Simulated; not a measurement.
# The alpha-Ga2Se3 ferroelectric layer monolayer between two gates

How does the alpha-Ga2Se3 ferroelectric layer monolayer take up charge from its gate?

Calculated with an electronic-structure code; plane-wave DFT, LDA, built-in PAW.

**1. The structure**

The cell holds 5 atoms: 3 Se and 2 Ga. Its edges and angles: a = 3.840 Å, b = 3.840 Å, c = 44.170 Å, α = 90.0°, β = 90.0°, γ = 120.0°. Vacuum lies along c.

**2. Relaxing the slab**

The starting cell is a guess, so the in-plane lattice and the atoms are relaxed first, with the slab cut off from its images along the normal.

Input file input.yaml:

```yaml
crystal:
  lattice:
    - [3.84, 0.0, 0.0]
    - [-1.92, 3.3255375505, 0.0]
    - [0.0, 0.0, 44.1701484463]
  atoms:
    - { symbol: Se, position: [0.0, 0.0, 0.425626824] }
    - { symbol: Ga, position: [0.3333333333, 0.6666666667, 0.4536891258] }
    - { symbol: Se, position: [0.3333333333, 0.6666666667, 0.5084772595] }
    - { symbol: Ga, position: [0.6666666667, 0.3333333333, 0.5460735201] }
    - { symbol: Se, position: [0.0, 0.0, 0.574373176] }
  periodic: [true, true, false]
kpoints:
  mp_grid: { grid: [12, 12, 1] }
hamiltonian:
  xc: lda
scf:
  occupations: { method: fermi_dirac, width: 0.05 }
  convergence: { dr2_threshold: 1.0e-09 }
relax:
  f_tol: 0.004
  max_steps: 90
  cell: {}
output:
  write_potential: true
  write_density: true
  volumetric_format: npy
```

Started as:

```bash
$ dft run input.yaml --threads 4 --pin off --max-ram 12288MiB --backend cpu --events-out ev --progress --plain --runs-dir out
```

Numbers of over 12 decimals in the logs are rounded to 6 here.

What it wrote:

```text
Warning: relax.cell: scf.convergence.dr2_threshold = 1e-9 eV is looser than the 1.82103044212e-10 eV advised for a relaxation that steers and ends on the stress (1e-10 eV for each atom of the cell: 5, times the square of relax.cell.stress_2d_tol = 0.05 N/m over 16.6 Å (the atoms' height at the walk's start and 5 Å past either face), 3.017e-2 GPa, over a crystal's default 0.05). What an SCF threshold leaves in a stress goes as its square root, and in the free energy as the threshold itself, and one threshold admits the most on a small cell: [figures from the program's tests cut] Set scf.convergence.dr2_threshold to 1.82103044212e-10 eV or tighter. [rest of the remark cut]
Engine: dft, aarch64-unknown-linux-gnu
Pseudopotentials: kind: paw
Pseudopotential: Se, paw, valence charge 16, recommended cutoff 420 eV (normal), Se.paw
Pseudopotential: Ga, paw, valence charge 13, recommended cutoff 420 eV (normal), Ga.paw
Functional definition: SPW92
  exchange = slater_x
  correlation = pw_c
Crystal: 5 atoms, lattice volume = 564.056 Å³
Basis set: ecut = 420 eV, 10983 PW (Γ)
Bands: 45, of which v1, the nominal top of the filled ones, is band 37 counted from 1 (36 counted from 0)
Symmetry: 6 space group operations
Space group: P3m1 (ITA 156), of the structure as read, at distance tolerance 8.3e-5 Å
k-points: 19 of 144 (time reversal used)
Non-local potential: Se, projectors of the file, l = 0: 2, l = 1: 2, l = 2: 3, l = 3: 1
Non-local potential: Ga, projectors of the file, l = 0: 2, l = 1: 2, l = 2: 3, l = 3: 1
PAW form: soft (Blöchl's): semilocal exchange-correlation on the pseudo side does not see the compensation charge
PAW frozen core: Se, regenerated for the run's functional, and the local potential with it (the file was generated under x = pbe(κ = 0.804, μ = 0.219515), c = pbe(β = 0.066725))
PAW frozen core: Ga, regenerated for the run's functional, and the local potential with it (the file was generated under x = pbe(κ = 0.804, μ = 0.219515), c = pbe(β = 0.066725))
PAW one-centre angular grid: Se, 590 points (default); XC on 64 Gauss nodes
PAW one-centre angular grid: Ga, 590 points (default); XC on 64 Gauss nodes
Initial density: superposition of atomic densities (neutral atoms: chi_scale 0, normalization atom), corrected by the library's trained network
Initial wavefunctions: pseudopotential atomic-orbital guess
Functional: x = slater, c = lda
SCF iter   1: F=—  HF=-23565.776521 eV  |F-HF|=—  |Δ(HF+E_count)|=         —  Δρ=2.61e-3  dr2=1.96e-1  ethr=1.77e-3  ⟨swp⟩=11.7  Hψ=4175  notcnv=0  defer=21
preconditioner: auto → Resta (q_TF=auto, 1.945 Å⁻¹)  ε∞=1.5  [insulator: Δε(μ)=0.945 eV  Ē_g=14.071 eV  σ=0.050 eV  W_gap=1.00  n_scr=68 (ndim 8)  ℏωp=10.4 eV  f_vac=0.770  D(μ)=0.00/eV (n_scr^D=0)  ε∞_Penn≈1.5  vacuum switching on, ρ_ref=1.4e-2 e/Å³]
SCF iter   2: F=—  HF=-23565.870251 eV  |F-HF|=—  |Δ(HF+E_count)|=   9.37e-2  Δρ=3.86e-3  dr2=1.68e0  ethr=2.65e-4  ⟨swp⟩=4.6  Hψ=1781  notcnv=0  defer=46  recentre
preconditioner: auto → LDOS  [insulator: Δε(μ)=0.217 eV  Ē_g=13.858 eV  σ=0.050 eV  W_gap=0.66  n_scr=68 (ndim 8)  ℏωp=10.4 eV  f_vac=0.770  D(μ)=0.15/eV (n_scr^D=2)  ε∞_Penn≈1.6  β→1.0]
SCF iter   3: F=—  HF=-23565.754466 eV  |F-HF|=—  |Δ(HF+E_count)|=   1.16e-1  Δρ=1.76e-3  dr2=5.70e-2  ethr=2.65e-4  ⟨swp⟩=4.2  Hψ=1453  notcnv=0  defer=43
SCF iter   4: F=—  HF=-23565.751507 eV  |F-HF|=—  |Δ(HF+E_count)|=   2.96e-3  Δρ=6.89e-4  dr2=1.58e-2  ethr=7.70e-5  ⟨swp⟩=3.2  Hψ=1395  notcnv=0  defer=42
SCF iter   5: F=—  HF=-23565.748761 eV  |F-HF|=—  |Δ(HF+E_count)|=   2.75e-3  Δρ=2.48e-4  dr2=3.20e-4  ethr=2.13e-5  ⟨swp⟩=2.6  Hψ=1150  notcnv=0  defer=42
SCF iter   6: F=—  HF=-23565.748583 eV  |F-HF|=—  |Δ(HF+E_count)|=   1.78e-4  Δρ=9.74e-5  dr2=9.77e-5  ethr=4.32e-7  ⟨swp⟩=3.0  Hψ=1768  notcnv=0  defer=42
SCF iter   7: F=—  HF=-23565.748577 eV  |F-HF|=—  |Δ(HF+E_count)|=   6.25e-6  Δρ=2.69e-5  dr2=9.02e-6  ethr=1.32e-7  ⟨swp⟩=2.6  Hψ=1507  notcnv=0  defer=42
SCF iter   8: F=—  HF=-23565.748577 eV  |F-HF|=—  |Δ(HF+E_count)|=   9.26e-8  Δρ=1.76e-5  dr2=1.82e-6  ethr=1.22e-8  ⟨swp⟩=3.6  Hψ=1818  notcnv=0  defer=42
SCF iter   9: F=—  HF=-23565.748559 eV  |F-HF|=—  |Δ(HF+E_count)|=   1.84e-5  Δρ=5.29e-6  dr2=1.17e-7  ethr=2.45e-9  ⟨swp⟩=2.3  Hψ=1331  notcnv=0  defer=42
SCF iter  10: F=—  HF=-23565.748559 eV  |F-HF|=—  |Δ(HF+E_count)|=   1.35e-7  Δρ=2.38e-6  dr2=1.63e-8  ethr=1.58e-10  ⟨swp⟩=3.0  Hψ=1358  notcnv=0  defer=42
SCF iter  11: F=-23565.748559 eV  HF=-23565.748559 eV  |F-HF|=1.24e-10  |Δ(HF+E_count)|=   1.68e-8  Δρ=3.54e-7  dr2=4.25e-10  ethr=1.35e-12  ⟨swp⟩=9.0  Hψ=6450  notcnv=0
SCF 1 converged in 11 iterations: F = -23565.748559 eV  dr2 = 4.25e-10
  greatest PAW one-centre occupation: 1.000 electrons in one spin orbital (limit 2), on the Se atom at site 4 (counted from 0), in its partial waves of l = 2
relax step   1: F+E_penalty+E_count = -23565.74855904 eV  Δ(F+E_penalty+E_count) = +0.000e0 eV  max|allowed force component| = 1.118e0 eV/Å  Δτ_max = 0.0000 Å  P = -5.070 N/m  Ω = 564.056 Å³  fix = [c, alpha, beta]  reactions: c -0.000 N/m  (11 SCF iters, accepted)
Crystal: 5 atoms, lattice volume = 552.253 Å³
Basis set: ecut = 420 eV, 10791 PW (Γ)
Initial density: handed on by an earlier stage of this run
Initial wavefunctions: those handed on with the density
iter 1 solved again at ethr=2.15e-4 eV; its pass at ethr=3.10e-3 eV (dr2=1.59e-1 eV) is discarded
SCF iter   1: F=—  HF=-23566.016027 eV  |F-HF|=—  |Δ(HF+E_count)|=         —  Δρ=4.59e-3  dr2=1.59e-1  ethr=2.15e-4  ⟨swp⟩=3.8  Hψ=4812  notcnv=0
preconditioner: auto → Resta (q_TF=auto, 1.952 Å⁻¹)  ε∞=1.5  [insulator: Δε(μ)=0.947 eV  Ē_g=14.382 eV  σ=0.050 eV  W_gap=1.00  n_scr=56 (ndim 8)  ℏωp=10.5 eV  f_vac=0.777  D(μ)=0.00/eV (n_scr^D=0)  ε∞_Penn≈1.5  vacuum switching on, ρ_ref=1.5e-2 e/Å³]
SCF iter   2: F=—  HF=-23566.073726 eV  |F-HF|=—  |Δ(HF+E_count)|=   5.77e-2  Δρ=3.45e-3  dr2=1.08e0  ethr=2.15e-4  ⟨swp⟩=5.2  Hψ=2425  notcnv=0  defer=50  recentre
preconditioner: auto → LDOS  [insulator: Δε(μ)=0.242 eV  Ē_g=14.149 eV  σ=0.050 eV  W_gap=0.73  n_scr=56 (ndim 8)  ℏωp=10.5 eV  f_vac=0.777  D(μ)=0.12/eV (n_scr^D=2)  ε∞_Penn≈1.5  β→1.0]
SCF iter   3: F=—  HF=-23566.002396 eV  |F-HF|=—  |Δ(HF+E_count)|=   7.13e-2  Δρ=3.29e-3  dr2=7.57e-2  ethr=2.15e-4  ⟨swp⟩=5.3  Hψ=1729  notcnv=0  defer=52
SCF iter   4: F=—  HF=-23565.994003 eV  |F-HF|=—  |Δ(HF+E_count)|=   8.39e-3  Δρ=1.29e-3  dr2=1.15e-2  ethr=1.02e-4  ⟨swp⟩=3.0  Hψ=1196  notcnv=0  defer=55
[...]
SCF iter   8: F=—  HF=-23566.031719 eV  |F-HF|=—  |Δ(HF+E_count)|=   1.11e-7  Δρ=2.39e-6  dr2=3.05e-8  ethr=4.78e-10  ⟨swp⟩=2.8  Hψ=1553  notcnv=0  defer=3
SCF iter   9: F=—  HF=-23566.031719 eV  |F-HF|=—  |Δ(HF+E_count)|=   6.50e-9  Δρ=1.03e-6  dr2=5.76e-9  ethr=4.12e-11  ⟨swp⟩=3.0  Hψ=1736  notcnv=0  defer=3
SCF iter  10: F=-23566.031719 eV  HF=-23566.031719 eV  |F-HF|=2.40e-10  |Δ(HF+E_count)|=  5.93e-10  Δρ=3.06e-7  dr2=3.47e-10  ethr=1.35e-12  ⟨swp⟩=8.3  Hψ=6638  notcnv=0
SCF 3 converged in 10 iterations: F = -23566.031719 eV  dr2 = 3.47e-10
relax step   3: F+E_penalty+E_count = -23566.03171922 eV  Δ(F+E_penalty+E_count) = -3.972e-2 eV  max|allowed force component| = 2.371e-1 eV/Å  Δτ_max = 0.0317 Å  P = -0.179 N/m  Ω = 535.817 Å³  energy of the carried Pulay correction = +1.122e-3 eV  fix = [c, alpha, beta]  reactions: c -0.000 N/m  (10 SCF iters, accepted)
[...]
relax step   4: F+E_penalty+E_count = -23566.03551392 eV  Δ(F+E_penalty+E_count) = -3.795e-3 eV  max|allowed force component| = 2.782e-2 eV/Å  Δτ_max = 0.0215 Å  P = +0.049 N/m  Ω = 532.583 Å³  energy of the carried Pulay correction = +1.255e-3 eV  fix = [c, alpha, beta]  reactions: c +0.000 N/m  (9 SCF iters, accepted)
[...]
relax step   5: F+E_penalty+E_count = -23566.03563663 eV  Δ(F+E_penalty+E_count) = -1.227e-4 eV  max|allowed force component| = 9.847e-3 eV/Å  Δτ_max = 0.0064 Å  P = -0.008 N/m  Ω = 532.646 Å³  energy of the carried Pulay correction = +1.252e-3 eV  fix = [c, alpha, beta]  reactions: c -0.000 N/m  (8 SCF iters, accepted)
[...]
relax step   6: F+E_penalty+E_count = -23566.03564823 eV  Δ(F+E_penalty+E_count) = -1.160e-5 eV  max|allowed force component| = 4.237e-4 eV/Å  Δτ_max = 0.0017 Å  P = -0.001 N/m  Ω = 532.717 Å³  energy of the carried Pulay correction = +1.249e-3 eV  fix = [c, alpha, beta]  reactions: c -0.000 N/m  (7 SCF iters, accepted)
Initial wavefunctions: pseudopotential atomic-orbital guess (no wavefunctions were taken with the density)
iter 1 solved again at ethr=3.80e-7 eV; its pass at ethr=3.10e-3 eV (dr2=2.81e-4 eV) is discarded
SCF iter   1: F=—  HF=-23566.034338 eV  |F-HF|=—  |Δ(HF+E_count)|=         —  Δρ=2.75e-5  dr2=9.15e-7  ethr=3.80e-7  ⟨swp⟩=5.0  Hψ=7737  notcnv=0
preconditioner: auto → Resta (q_TF=auto, 1.963 Å⁻¹)  ε∞=1.5  [insulator: Δε(μ)=1.009 eV  Ē_g=14.439 eV  σ=0.050 eV  W_gap=1.00  n_scr=44 (ndim 8)  ℏωp=10.7 eV  f_vac=0.775  D(μ)=0.00/eV (n_scr^D=0)  ε∞_Penn≈1.5  vacuum switching on, ρ_ref=1.5e-2 e/Å³]
SCF iter   2: F=—  HF=-23566.034319 eV  |F-HF|=—  |Δ(HF+E_count)|=   1.90e-5  Δρ=1.89e-5  dr2=6.82e-7  ethr=1.24e-9  ⟨swp⟩=3.5  Hψ=2101  notcnv=0
SCF iter   3: F=—  HF=-23566.034319 eV  |F-HF|=—  |Δ(HF+E_count)|=   1.21e-7  Δρ=4.45e-6  dr2=6.75e-7  ethr=9.21e-10  ⟨swp⟩=2.0  Hψ=1273  notcnv=0
SCF iter   4: F=—  HF=-23566.034319 eV  |F-HF|=—  |Δ(HF+E_count)|=   1.33e-7  Δρ=4.97e-6  dr2=2.58e-6  ethr=9.12e-10  ⟨swp⟩=3.3  Hψ=1343  notcnv=0  recentre
SCF iter   5: F=—  HF=-23566.034319 eV  |F-HF|=—  |Δ(HF+E_count)|=   2.07e-7  Δρ=2.03e-6  dr2=1.10e-7  ethr=9.12e-10  ⟨swp⟩=2.0  Hψ=953  notcnv=0
SCF iter   6: F=—  HF=-23566.034319 eV  |F-HF|=—  |Δ(HF+E_count)|=   1.12e-8  Δρ=5.76e-7  dr2=6.62e-9  ethr=1.49e-10  ⟨swp⟩=1.5  Hψ=991  notcnv=0
SCF iter   7: F=-23566.034319 eV  HF=-23566.034319 eV  |F-HF|=6.69e-10  |Δ(HF+E_count)|=  9.46e-11  Δρ=1.83e-7  dr2=1.90e-10  ethr=1.35e-12  ⟨swp⟩=12.3  Hψ=7126  notcnv=0
SCF 7 converged in 7 iterations: F = -23566.034319 eV  dr2 = 1.90e-10
relax step   7: F+E_penalty+E_count = -23566.03431874 eV  Δ(F+E_penalty+E_count) = +1.329e-3 eV  max|allowed force component| = 3.063e-4 eV/Å  Δτ_max = 0.0000 Å  P = -0.000 N/m  Ω = 532.717 Å³  fix = [c, alpha, beta]  reactions: c -0.000 N/m  stress off target by 1.00e-4 N/m on what of the cell is left free  SCF on the basis re-selected at this cell (its energy is not comparable with the rows above)  (7 SCF iters)
basis re-selected at this cell: Δ(F+E_penalty+E_count) = +1.329e-3 eV, ΔP = +0.001 N/m vs the last step (what re-selecting the basis moved, of the pressure what is left beyond the Pulay correction that the steps carried, after the strain that the cell walked since its last selection, with what the two solves' SCF thresholds leave and, on support functions, any second-order correction that the steps lacked; it is no measure of the basis error at this ecutwfc). The dense FFT grid was sized anew with the basis: this SCF ran on 25×25×300 points, the steps before it on 27×27×300, so part of this shift can come from that change (see relax.cell in the input reference). [rest of the remark cut]
WARN: The output density's exchange-correlation potential varies sharply where the density is thin. Do not read a vacuum level from v_tot or v_xc, or from such a field of the output density. On a cell that repeats whose density bears no net charge and no dipole along the vacuum's axis use v_es (v_loc + v_h of the components); under efield.dipole_correction with no amplitude use v_es + v_field, which holds any externa [...]
SCF converged after 7 iterations
Free energy (F): -23566.034319 eV
Harris-Foulkes:  -23566.034319 eV  (|F-HF|=6.69e-10)
Internal energy: -23566.034316 eV  (E = F + TS)
E sigma→0 (E₀):  -23566.034317 eV
Entropy (-TS):   -0.000003 eV (-0.001 meV/atom)
Fermi energy:    -5.019256 eV
--- Per-component energies (eV) ---
  E_band       = -2270.139097
  E_kinetic    = 591.596385
  E_local      = -351449.078228  (includes V_loc(G=0)·N_el)
  E_nonlocal   = -911.033781
  E_hartree    = 175052.475402
  E_xc         = -448.398795
  E_vxc        = -412.803930  (∫ρ·V_xc dr)
  E_paw        = -9310.242359  (= ΣΔE_a)
  E_vpaw       = -193.765055  (= ΣTr[D̂ρ^β])
  E_aug_tail   = -0.002053  (compensation charges beyond the density's cutoff)
  E_ewald      = 162898.540066
  E_core_change = 10.109047  (= ΣΔE_core)
  E_smearing   = -0.000003  (= −TS)
  E_closure    = 0.000000  (closes the sum)
  Σ components = -23566.034319   (vs F -23566.034319, Δ=0.00e0)
--- Forces (eV/Å), atoms counted from 1 ---
  atom   1  Se     0.00000000    -0.00000000     0.00004240
  atom   2  Ga     0.00000000     0.00000000     0.00023934
  atom   3  Se    -0.00000000     0.00000000     0.00051880
  atom   4  Ga     0.00000000    -0.00000000     0.00026152
  atom   5  Se     0.00000000     0.00000000     0.00000023
  max |Σ_I F_I| component: 1.06e-3 eV/Å
--- 2D stress c σ (N/m, compression-positive) ---
       -0.000100      -0.000000      -0.000000
       -0.000000      -0.000100       0.000000
       -0.000000       0.000000      -0.000000
  P = ½ c Tr σ = -0.0001 N/m
--- Band table (eV; the first three rows and the last of 19) ---
  k-point 0: bands = [... 33 lower, -5.9392, -5.9392, -5.7777, -5.7777, -4.5513, -3.4868, -1.9509, -1.1447, ... 4 higher]
  k-point 1: bands = [... 33 lower, -6.6264, -6.2684, -6.0296, -5.6089, -4.0583, -3.0453, -1.6525, -1.4416, ... 4 higher]
  k-point 2: bands = [... 33 lower, -6.9920, -6.7343, -6.5779, -5.5602, -3.5430, -2.8145, -1.9113, -1.0263, ... 4 higher]
  k-point 18: bands = [... 33 lower, -8.6455, -8.1936, -7.7457, -6.1670, -3.7142, -3.0536, -1.4730, -0.5846, ... 4 higher]
  the weakly bound empty levels are not read free of the cell's end (no_gap_told)
--- Relaxed structure (6 steps of the walk, 6 accepted, 1 SCFs on fresh bases) ---
  F+E_penalty+E_count = -23566.03431874 eV   max|allowed force component| = 3.063e-4 eV/Å   (the final SCF, on the basis selected at the relaxed cell)
  cell:  # Å, volume = 532.7168 Å³
    - [3.731801, 0, 0]
    - [-1.865900, 3.231834, 0]
    - [0, 0, 44.1701484463]
  atoms:
    - { symbol: Se, position: [-8.453807003139617e-18, -3.330669073907782e-17, 0.429932] }
    - { symbol: Ga, position: [0.333333, 0.666667, 0.455601] }
    - { symbol: Se, position: [0.333333, 0.666667, 0.507977] }
    - { symbol: Ga, position: [0.666667, 0.333333, 0.543397] }
    - { symbol: Se, position: [-1.9287318311677167e-17, -3.330669073907782e-17, 0.571332] }
```

Wall time 89 s (4 threads of Arm Neoverse V1, shared host); peak memory 1 GiB.

Relaxation path:

```
step  energy less that of the first step (eV)  largest force component (eV/Å)  volume (Å³)
   1                                   0.0000                          1.1179       564.06
   2                                  -0.2434                          0.4465       552.25
   3                                  -0.2832                          0.2371       535.82
   4                                  -0.2870                          0.0278       532.58
   5                                  -0.2871                          0.0098       532.65
   6                                  -0.2871                          0.0004       532.72
  7*                                  -0.2858                          0.0003       532.72
```

Relaxation steps marked * repeat the geometry before them on a plane-wave basis chosen anew for their cell, so energy and pressure can jump there.

Forces are held to the 6 operations that the run works with; a distortion that breaks them can't arise in this run.

```
cell as run  before  after  change
      a (Å)   3.840  3.732  -2.8 %
      b (Å)   3.840  3.732  -2.8 %
```

The atoms that moved most (Å, along periodic axes as changes of fractional coordinates times the final cell, across vacuum about the mean position):

```
atom     dx     dy      dz  length
 Se1  0.000  0.000   0.190   0.190
 Se5  0.000  0.000  -0.134   0.134
 Ga4  0.000  0.000  -0.118   0.118
 Ga2  0.000  0.000   0.084   0.084
 Se3  0.000  0.000  -0.022   0.022
```

The relaxed structure:

```xyz
5
Lattice="3.7318 0.0000 0.0000 -1.8659 3.2318 0.0000 0.0000 0.0000 44.1701" Properties=species:S:1:pos:R:3
Se    0.0000    0.0000   18.9902
Ga    0.0000    2.1546   20.1240
Se    0.0000    2.1546   22.4374
Ga    1.8659    1.0773   24.0019
Se    0.0000    0.0000   25.2358
```

The lattice constant a goes from 3.840 to 3.732 Å.

(Part 1 of 4 ends here.)

[Logs are printed without paths, hosts, clocks, repeated set-up lines and the standing remarks that a program may print on its own settings, such as how far it seeks lower states.]

[Hosts, paths, dates, database ids (printed as entryN), source tags and the programs' standing remarks are cut or masked in the printed files.]

[Maps of the electrostatic potential energy from the program leave out the sawtooth potential of an applied field or a dipole correction, so their vacuum need not be flat; planar profiles and work functions include it.]
